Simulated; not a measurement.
# V2N(OH)2 MXene bilayer (AA) in a perpendicular field, part 2 of 4

What dipole does a perpendicular field induce in the V2N(OH)2 MXene bilayer (AA)? A positive field points along +c.

Plane-wave DFT, PBE-D3(BJ), built-in PAW.

So far. Step 2 (Relaxation): The lattice constant a goes from 2.941 to 3.035 Å.

**3. Atoms held, field 0**

A sawtooth potential applies the field, turning back in the middle of the vacuum. With the dipole correction the typed value is the field outside the slab. The induced dipole is small, so the SCF threshold is tight.

The cell differs from the one that the last finished run ended in (c 61.763 → 31.326 Å).

input.yaml reads:

```yaml
crystal:
  lattice:
    - [3.0351112002, 0.0, 0.0]
    - [-1.5175556001, 2.6284834027, 0.0]
    - [0.0, 0.0, 31.3255998918]
  atoms:
    - { symbol: H, position: [0.3333333333, 0.6666666667, 0.2873049529] }
    - { symbol: O, position: [0.3333333333, 0.6666666667, 0.3183193962], spin: 0.01 }
    - { symbol: V, position: [0.6666666667, 0.3333333333, 0.3574645307], spin: 0.8 }
    - { symbol: "N", position: [0.0, 0.0, 0.3887450582] }
    - { symbol: V, position: [0.3333333333, 0.6666666667, 0.4194829356], spin: -0.81 }
    - { symbol: O, position: [0.6666666667, 0.3333333333, 0.4594888317], spin: -0.01 }
    - { symbol: H, position: [0.6666666667, 0.3333333333, 0.4905359201] }
    - { symbol: H, position: [0.3333333333, 0.6666666667, 0.5094640919] }
    - { symbol: O, position: [0.3333333333, 0.6666666667, 0.5405111804], spin: 0.01 }
    - { symbol: V, position: [0.6666666667, 0.3333333333, 0.5805170748], spin: 0.81 }
    - { symbol: "N", position: [0.0, 0.0, 0.611254952] }
    - { symbol: V, position: [0.3333333333, 0.6666666667, 0.6425354772], spin: -0.8 }
    - { symbol: O, position: [0.6666666667, 0.3333333333, 0.6816806047], spin: -0.01 }
    - { symbol: H, position: [0.6666666667, 0.3333333333, 0.7126950471] }
magnetization:
  spin_polarized: true
kpoints:
  mp_grid: { grid: [18, 18, 1] }
  band_path:
    path: [[0, 0, 0], [0.5, 0, 0], [0.33333333, 0.33333333, 0], [0, 0, 0]]
    npoints: 16
hamiltonian:
  xc: pbe
  dispersion: d3bj
scf:
  occupations: { method: fermi_dirac, width: 0.05 }
  convergence: { dr2_threshold: 1.0e-10 }
efield:
  axis: 3
  dipole_correction: true
  ramp_position: 0.97
  ramp_width: 0.06
  amplitude: 0
output:
  dos: { projected: true, e_range: [-6, 5] }
  bader: true
  write_potential: true
  write_density: true
  volumetric_format: npy
  elf: true
```

Launch:

```bash
$ dft run input.yaml --threads 4 --pin off --max-ram 12288MiB --backend cpu --events-out ev --progress --plain --runs-dir out
```

Numbers of over 12 decimals in the logs are rounded to 6 here.

Log:

```text
[...]
Crystal: 14 atoms, lattice volume = 249.907 Å³
Basis set: ecut = 420 eV, 4821 PW (Γ)
Bands: 61, of which v1, the nominal top of the filled ones, is band 45 counted from 1 (44 counted from 0)
Symmetry: 6 space group operations
k-points: 37 of 324 (time reversal used)
[...]
Starting moments: Σ|m| = 3.26 μB on 8 of 14 sites
[...]
SCF iter   1: F=—  HF=-14751.236337 eV  |F-HF|=—  |Δ(HF+E_count)|=         —  Δρ=5.45e-2 (↑5.45e-2 ↓5.45e-2)  dr2=4.68e1  dr2_m=6.89e-1  M=-0.000 μB ∫|m|=1.171 μB  β_m=0.30  ethr=3.10e-3  p=0.000 e·Å  D=2.69e-13 V/Å  ΔV_dip=-0.00 eV  dr2_dipole=2.50e-7  V_vac-E_F(+/−)=5.94/5.94 eV  ⟨swp⟩=7.9  Hψ=20312  notcnv=0  defer=81
[...]
efield: sawtooth ramp at fractional position 0.9700 (set: `efield.ramp_position`, or a place that a band, a saddle search or an elastic batch's reference lends), width 0.0600; the density the first Hamiltonian is built on has a dipole p = 0.000 e·Å; the dipole correction subtracts the counter field D = 2.69e-13 V/Å, which shifts the + side's vacuum level by -0.00 eV against the − side's; the planar-averaged density in the ramp window peaks in size at 9.1e-7 e/Å³
[...]
SCF iter   2: F=—  HF=-14757.103814 eV  |F-HF|=—  |Δ(HF+E_count)|=    5.87e0  Δρ=3.38e-2 (↑3.38e-2 ↓3.38e-2)  dr2=1.56e1  dr2_m=1.19e-1  M=-0.000 μB ∫|m|=1.804 μB  β_m=0.42  ethr=3.10e-3  p=0.000 e·Å  D=1.82e-5 V/Å  ΔV_dip=-0.00 eV  dr2_dipole=2.10e-7  V_vac-E_F(+/−)=2.26/2.26 eV  ⟨swp⟩=3.4  Hψ=9383  notcnv=0  defer=240
density mixer auto → msr1: a metal under ldos (density of states about μ 1.63 of a free-electron gas's, 22 screened modes)
SCF iter   3: F=—  HF=-14760.816890 eV  |F-HF|=—  |Δ(HF+E_count)|=    3.71e0  Δρ=1.55e-2 (↑1.55e-2 ↓1.55e-2)  dr2=1.68e1  dr2_m=6.83e-2  M=-0.000 μB ∫|m|=1.547 μB  β_m=0.56  ethr=3.10e-3  p=0.000 e·Å  D=3.66e-5 V/Å  ΔV_dip=-0.00 eV  dr2_dipole=4.48e-6  V_vac-E_F(+/−)=0.15/0.15 eV  ⟨swp⟩=6.4  Hψ=12940  notcnv=0  defer=240
[...]
SCF iter  20: F=-14760.405344 eV  HF=-14760.405344 eV  |F-HF|=1.09e-11  |Δ(HF+E_count)|=  3.64e-12  Δρ=3.02e-8 (↑3.02e-8 ↓2.87e-8)  dr2=4.47e-11  dr2_m=5.74e-13  M=-0.000 μB ∫|m|=4.314 μB  ethr=1.00e-12  p=-0.000 e·Å  D=-4.04e-8 V/Å  ΔV_dip=0.00 eV  dr2_dipole=3.18e-14  V_vac-E_F(+/−)=2.03/2.03 eV  ⟨swp⟩=11.6  Hψ=17091  notcnv=0
SCF 1 converged in 20 iterations: F = -14760.405344 eV  dr2 = 4.47e-11
[...]
NSCF: frozen V_eff on 49 k-points
efield: sawtooth ramp at fractional position 0.9700 (kept from the solve that this one continues, or follows in the run), width 0.0600; the density the first Hamiltonian is built on has a dipole p = -0.000 e·Å; the dipole correction subtracts the counter field D = -4.04e-8 V/Å, which shifts the + side's vacuum level by +0.00 eV against the − side's; the planar-averaged density in the ramp window peaks in size at 3.5e-6 e/Å³
SCF converged after 20 iterations
Magnetization: -0.0000 μB (45.0000 up, 45.0000 down)
Absolute magnetization: 4.3131 μB (∫|ρ↑−ρ↓|, with the PAW one-centre terms)
[...]
Per-site moments (μB) at R_I (Å): [(0.00255044, 0.400763), (0.00588094, 0.400763), (0.796170, 0.828170), (0.000345485, 0.824771), (-0.815888, 0.824771), (-0.00666513, 0.401185), (-0.00197905, 0.401185), (0.00197905, 0.401185), (0.00666512, 0.401185), (0.815888, 0.824771), (-0.000345484, 0.824771), (-0.796170, 0.828170), (-0.00588093, 0.400763), (-0.00255044, 0.400763)]
Free energy (F): -14760.405344 eV
[...]
Internal energy: -14760.337649 eV  (E = F + TS)
E sigma→0 (E₀):  -14760.371496 eV
Entropy (-TS):   -0.067696 eV (-4.835 meV/atom)
Fermi energy:    4.733397 eV
Dipole field:    D = -0.000000 V/Å  (p = -0.000000 e·Å, saw-weighted, corrected)
Work function:   Φ+ = 2.0344 eV   Φ− = 2.0345 eV
Levels:          The Fermi level and band energies are counted from a zero that moves with the ramp; work functions are not
[...]
--- Band table (eV; the first three rows and the last of 74) ---
  k-point 0 ↑: bands = [... 41 lower, 3.2020, 3.2059, 3.2059, 4.2555, 4.3403, 4.6050, 4.6945, 5.5816, ... 12 higher]
  k-point 1 ↑: bands = [... 41 lower, 3.1889, 3.2643, 3.2708, 4.2724, 4.3472, 4.6556, 4.7403, 5.5957, ... 12 higher]
  k-point 2 ↑: bands = [... 41 lower, 3.1077, 3.4312, 3.4419, 4.3118, 4.3592, 4.8034, 4.8545, 5.5093, ... 12 higher]
  k-point 36 ↓: bands = [... 41 lower, 3.8222, 3.9056, 3.9627, 4.1413, 4.1916, 5.7999, 5.8761, 5.8794, ... 12 higher]
--- Bader charges: 14 sites ---
  site symbol  charge [e]  shift [e]    m [muB]
     0      H      0.5001     0.0016     0.0237
     1      O     -1.2413     0.0023     0.0438
     2      V      1.5490     0.0003     0.9582
     3      N     -1.6251     0.0009    -0.0010
     4      V      1.5285     0.0002    -0.9867
     5      O     -1.2587     0.0024    -0.0413
     6      H      0.5476     0.0017    -0.0029
     7      H      0.5476     0.0017     0.0029
     8      O     -1.2587     0.0024     0.0413
     9      V      1.5285     0.0002     0.9867
    10      N     -1.6251     0.0009     0.0010
    11      V      1.5490     0.0003    -0.9582
    12      O     -1.2413     0.0023    -0.0438
    13      H      0.5001     0.0016    -0.0237
  estimated error of the sums over rays = 5.7e-4 e
```

Wall time 96 s (4 threads of Intel Xeon Platinum 8375C at 2.90GHz (Ice Lake), shared host); peak memory 1.6 GiB; 6.3 min of CPU time.

This step gave:

```yaml
energy_at_zero_smearing: -14760.3715 eV
work_function_upper_face: 2.034 eV
dipole_along_the_normal: -3.52e-7 e·Å
```

Running mean over a fixed 2.8 Å (it still follows the layers) of the planar mean; the ramp of the sawtooth is left out. The electron's electrostatic potential energy less the Fermi level by z:

| z (Å) | electron's electrostatic potential energy less the Fermi level (eV) |
| --- | --- |
| 4 | 2.02 |
| 5 | 2.00 |
| 6 | 1.90 |
| 7 | 1.62 |
| 8 | 0.620 |
| 9 | -1.94 |
| 10 | -5.98 |
| 11 | -10.00 |
| 12 | -12.0 |
| 13 | -10.9 |
| 14 | -7.59 |
| 15 | -4.40 |
| 16 | -3.87 |
| 17 | -6.51 |
| 18 | -10.1 |
| 19 | -12.0 |
| 20 | -10.9 |
| 21 | -7.28 |
| 22 | -3.08 |
| 23 | 0.0706 |
| 24 | 1.40 |
| 25 | 1.84 |
| 26 | 1.98 |
| 27 | 2.02 |
| 28 | 2.03 |

The density of states has structure finer than the step of the table below, so its rows give means over 0.2 eV, whole bins alone (the curve runs from -6 to 1.64 eV). Peaks (eV: height): total -5.83: 9.15, -5.23: 23.0, -5.17: 36.8, -5.12: 32.6, 0.15: 17.5, 1.06: 34.6, 1.28: 34.7; up = down -5.83: 4.57, -5.23: 11.5, -5.17: 18.4, -5.12: 16.3, 0.15: 8.77, 1.06: 17.3, 1.28: 17.4.

Table of density of states by energy, zero at the Fermi level; means over each step; values in states/eV a cell:

| energy (eV) | total | up = down |
| --- | --- | --- |
| -5.8 | 5.26 | 2.63 |
| -5.6 | 9.69 | 4.85 |
| -5.4 | 10.0 | 5.00 |
| -5.2 | 20.0 | 9.99 |
| -5.0 | 12.6 | 6.31 |
| -4.8 | 2.99 | 1.49 |
| -4.6 | 1.79 | 0.895 |
| -4.4 | 1.35 | 0.676 |
| -4.2 | 1.03 | 0.516 |
| -4.0 | 0.115 | 0.0575 |
| -3.8 | 0 | 0 |
| -3.6 | 0 | 0 |
| -3.4 | 0 | 0 |
| -3.2 | 0 | 0 |
| -3.0 | 0 | 0 |
| -2.8 | 0.853 | 0.426 |
| -2.6 | 2.06 | 1.03 |
| -2.4 | 2.33 | 1.17 |
| -2.2 | 2.64 | 1.32 |
| -2.0 | 3.27 | 1.63 |
| -1.8 | 4.26 | 2.13 |
| -1.6 | 2.98 | 1.49 |
| -1.4 | 1.69 | 0.843 |
| -1.2 | 3.08 | 1.54 |
| -1.0 | 3.66 | 1.83 |
| -0.8 | 3.58 | 1.79 |
| -0.6 | 3.10 | 1.55 |
| -0.4 | 6.36 | 3.18 |
| -0.2 | 6.32 | 3.16 |
| 0.0 | 8.06 | 4.03 |
| 0.2 | 7.48 | 3.74 |
| 0.4 | 1.32 | 0.660 |
| 0.6 | 1.61 | 0.803 |
| 0.8 | 5.41 | 2.71 |
| 1.0 | 19.3 | 9.63 |
| 1.2 | 24.8 | 12.4 |
| 1.4 | 10.3 | 5.14 |

Projected DOS per atom over height of the atomic layer and energy from the Fermi level. Layers: H O V N V O H H O V N V O H from below.

Ten even steps from '_' (0.00 states/eV) to '@' (5.05 states/eV), each cell a mean:
```
____==__==________==__==____
____@@__@@________@@__@@____
____..__..________..__..____
____________________________
____--__--________--__--____
____::__::________::__::____
____..__..________..__..____
____..__..________..__..____
____________________________
____..__..________..__..____
____..__..________..__..____
____..__..________..__..____
____________________________
____________________________
____________________________
____________________________
____________________________
____________________________
__..____________________..__
__==..++..--____--..++..==__
__--______--____--______--__
__..______::____::______..__
```
Columns: height of the atomic layer (Å) from 9 to 22.3 (not evenly spaced); rows upwards: energy from the Fermi level (eV) from -5.96 to 1.6.

Projected DOS per atom, spin up over height of the atomic layer and energy from the Fermi level. Layers: H O V N V O H H O V N V O H from below.

Ten even steps from '_' (0.00 states/eV) to '@' (3.31 states/eV), each cell a mean:
```
____..__==________..__==____
____++__@@________++__@@____
____..__..________..__..____
____________________________
____==____________==________
____--____________--________
____..____________..________
____..____________..________
____..____________..________
____..____________..________
____..____________..________
____________________________
____________________________
____________________________
____________________________
____________________________
____________________________
____________________________
________________________..__
__--..--..--____::..--..--__
__--______::____::______::__
__________..____..__________
```
Columns: height of the atomic layer (Å) from 9 to 22.3 (not evenly spaced); rows upwards: energy from the Fermi level (eV) from -5.96 to 1.6.

Projected DOS per atom, spin down over height of the atomic layer and energy from the Fermi level. Layers: H O V N V O H H O V N V O H from below.

Ten even steps from '_' (0.00 states/eV) to '@' (3.31 states/eV), each cell a mean:
```
____==__..________==__..____
____@@__++________@@__++____
____..__..________..__..____
____________________________
________==____________==____
________--____________--____
________..____________..____
________..____________..____
________..____________..____
________..____________..____
________..____________..____
____________________________
____________________________
____________________________
____________________________
____________________________
____________________________
____________________________
__..________________________
__--..--..::____--..--..--__
__::______::____::______--__
__________..____..__________
```
Columns: height of the atomic layer (Å) from 9 to 22.3 (not evenly spaced); rows upwards: energy from the Fermi level (eV) from -5.96 to 1.6.

Deep bands are left out, so band numbers here count from the lowest band kept and differ from the log's. Electronic bands along the path, in eV, zero at the Fermi level; # counts the bands kept:

| point | up #17 | up #18 | up #19 | up #20 | down #17 | down #18 | down #19 | down #20 |
| --- | --- | --- | --- | --- | --- | --- | --- | --- |
| Γ | -1.53 | -1.53 | -0.48 | -0.39 | -1.53 | -1.53 | -0.48 | -0.39 |
| halfway | -0.69 | -0.67 | -0.33 | -0.26 | -0.69 | -0.67 | -0.33 | -0.26 |
| M | 0.04 | 0.05 | 0.18 | 0.21 | 0.04 | 0.05 | 0.18 | 0.21 |
| halfway | -0.22 | -0.21 | -0.14 | -0.09 | -0.22 | -0.21 | -0.14 | -0.09 |
| K | -0.83 | -0.77 | -0.59 | -0.54 | -0.83 | -0.77 | -0.59 | -0.54 |
| halfway | -1.17 | -1.17 | 0.05 | 0.06 | -1.17 | -1.17 | 0.05 | 0.06 |
| Γ | -1.53 | -1.53 | -0.48 | -0.39 | -1.53 | -1.53 | -0.48 | -0.39 |

Spin density in the ca plane at fractional y = 0.333, with atoms of V and O and H within 0.2 Å of it.

Values in units of 1e-1 e/Å³, 5 rows by 16 columns, each cell a mean:
```
 2.3  0.7 -0.2 -0.1  0.0  0.0  0.2  2.3  0.8 -0.1  0.0  0.0  0.0  0.0  0.0  0.0
 7.4  2.4  0.0 -0.1 -0.1  0.0  0.5  7.6  2.5  0.0 -0.1 -0.1 -0.1  0.0  0.0  0.0
 2.4  0.8 -0.2 -0.1  0.0  0.0  0.2  2.5  0.8 -0.2 -0.1  0.0  0.0  0.0  0.0  0.0
 0.2  0.0 -0.5 -0.2  0.0  0.0  0.0  0.2  0.0 -0.5 -0.2  0.0  0.0  0.0  0.0  0.0
 0.2  0.0 -0.5 -0.2  0.0  0.0  0.0  0.2  0.0 -0.5 -0.2  0.0  0.0  0.0  0.0  0.0
```
Columns run along c (16.0 Å, from fractional 0.34 to 0.85 of the cell), rows up along a (3.0 Å). Atoms in or near the plane, at fractional coordinates: V at (0.36, 0.67), O at (0.46, 0.67), H at (0.49, 0.67), V at (0.58, 0.67), O at (0.68, 0.67), H at (0.71, 0.67).

ELF in the ca plane at fractional y = 0.333, with atoms of V and O and H within 0.2 Å of it. It is the smooth field of the valence electrons, not physical close to the nuclei.

Values, 5 rows by 16 columns, each cell a mean:
```
0.73 0.58 0.11 0.17 0.49 0.25 0.16 0.74 0.65 0.26 0.06 0.16 0.09 0.01 0.00 0.00
0.61 0.88 0.24 0.26 0.74 0.32 0.24 0.60 0.89 0.50 0.06 0.16 0.09 0.01 0.00 0.00
0.72 0.59 0.13 0.19 0.50 0.25 0.17 0.73 0.66 0.26 0.06 0.16 0.09 0.01 0.00 0.00
0.21 0.11 0.26 0.48 0.18 0.44 0.17 0.22 0.13 0.03 0.07 0.16 0.09 0.01 0.00 0.00
0.19 0.09 0.26 0.49 0.18 0.46 0.16 0.19 0.11 0.03 0.07 0.16 0.09 0.01 0.00 0.00
```
Columns run along c (16.0 Å, from fractional 0.44 to 0.95 of the cell), rows up along a (3.0 Å). Atoms in or near the plane, at fractional coordinates: O at (0.46, 0.67), H at (0.49, 0.67), V at (0.58, 0.67), O at (0.68, 0.67), H at (0.71, 0.67).

Electrostatic potential energy in the ca plane at fractional y = 0.333, with atoms of V and O and H within 0.2 Å of it. With pseudopotentials it is smooth inside the atoms' cores, unlike the true potential.

Ten even steps from '0' (-28 eV) to '9' (7 eV), each cell a mean:
```
99999999999999999999999985213788888768889998
99999999999999999999999971010489985002358998
99999999999999999999999961120389982000028997
99999999999999999999999972000489985003568998
99999999999999999999999986324788788889999999
99999999999999999999999998888876568999999999
99999999999999999999999999998875457999999999
99999999999999999999999998778887668999999999
```
Columns run along c (16.0 Å, from fractional 0.05 to 0.56 of the cell; values clipped at the 3rd and 97th percentile), rows up along a (3.0 Å). Atoms in or near the plane, at fractional coordinates: V at (0.36, 0.67), O at (0.46, 0.67), H at (0.49, 0.67).

The work function of the upper face is 2.03 eV.

**4. Single point, field 0.05 V/Å**

Changes to input.yaml since step 3:

```diff
@@ -38,6 +38,4 @@
   ramp_width: 0.06
-  amplitude: 0
+  amplitude: 0.05
 output:
-  dos: { projected: true, e_range: [-6, 5] }
-  bader: true
   write_potential: true
@@ -45,2 +43 @@
   volumetric_format: npy
-  elf: true
```

Log:

```text
[...]
Crystal: 14 atoms, lattice volume = 249.907 Å³
Basis set: ecut = 420 eV, 4821 PW (Γ)
Bands: 61, of which v1, the nominal top of the filled ones, is band 45 counted from 1 (44 counted from 0)
Symmetry: 6 space group operations
k-points: 37 of 324 (time reversal used)
[...]
Starting moments: Σ|m| = 3.26 μB on 8 of 14 sites
[...]
k-point 1 ↑: bands = [... 41 lower, 3.1880, 3.2633, 3.2699, 4.2715, 4.3467, 4.6413, 4.7471, 5.5947, ... 12 higher]
  k-point 2 ↑: bands = [... 41 lower, 3.1070, 3.4302, 3.4411, 4.3109, 4.3584, 4.7918, 4.8589, 5.5076, ... 12 higher]
  k-point 36 ↓: bands = [... 41 lower, 3.8208, 3.9043, 3.9610, 4.1401, 4.1902, 5.7988, 5.8751, 5.8781, ... 12 higher]
[key lines of the parts left out:]
SCF converged after 27 iterations
Magnetization: 0.0007 μB (45.0004 up, 44.9996 down)
Free energy (F): -14760.406456 eV
Fermi energy:    4.732334 eV
Dipole field:    D = 0.032210 V/Å  (p = 0.044484 e·Å, saw-weighted, corrected)
```

It took 69 s on 4 threads; peak memory 1.6 GiB; 4.5 min of CPU time.

The dipole is 0.0445 e·Å.

**5. Single point, field -0.05 V/Å**

Changes to input.yaml since step 4:

```diff
@@ -38,3 +38,3 @@
   ramp_width: 0.06
-  amplitude: 0.05
+  amplitude: -0.05
 output:
```

Log:

```text
[...]
Crystal: 14 atoms, lattice volume = 249.907 Å³
Basis set: ecut = 420 eV, 4821 PW (Γ)
Bands: 61, of which v1, the nominal top of the filled ones, is band 45 counted from 1 (44 counted from 0)
Symmetry: 6 space group operations
k-points: 37 of 324 (time reversal used)
[...]
Starting moments: Σ|m| = 3.26 μB on 8 of 14 sites
[...]
k-point 1 ↑: bands = [... 41 lower, 3.1876, 3.2632, 3.2696, 4.2712, 4.3455, 4.6681, 4.7318, 5.5945, ... 12 higher]
  k-point 2 ↑: bands = [... 41 lower, 3.1063, 3.4301, 3.4405, 4.3106, 4.3578, 4.8129, 4.8482, 5.5087, ... 12 higher]
  k-point 36 ↓: bands = [... 41 lower, 3.8215, 3.9048, 3.9621, 4.1404, 4.1908, 5.7988, 5.8751, 5.8787, ... 12 higher]
[key lines of the parts left out:]
SCF converged after 29 iterations
Magnetization: -0.0007 μB (44.9996 up, 45.0004 down)
Free energy (F): -14760.406456 eV
Fermi energy:    4.732333 eV
Dipole field:    D = -0.032210 V/Å  (p = -0.044485 e·Å, saw-weighted, corrected)
```

Run time: 73 s. Hardware: 4 threads; peak memory 1.6 GiB; 4.8 min of CPU time.

The dipole is -0.0445 e·Å.

(Part 2 of 4 ends here.)

[Logs are printed without paths, hosts, clocks, repeated set-up lines and the standing remarks that a program may print on its own settings, such as how far it seeks lower states.]

[Hosts, paths, dates, database ids (printed as entryN), source tags and the programs' standing remarks are cut or masked in the printed files.]

[Maps of the electrostatic potential energy from the program leave out the sawtooth potential of an applied field or a dipole correction, so their vacuum need not be flat; planar profiles and work functions include it.]
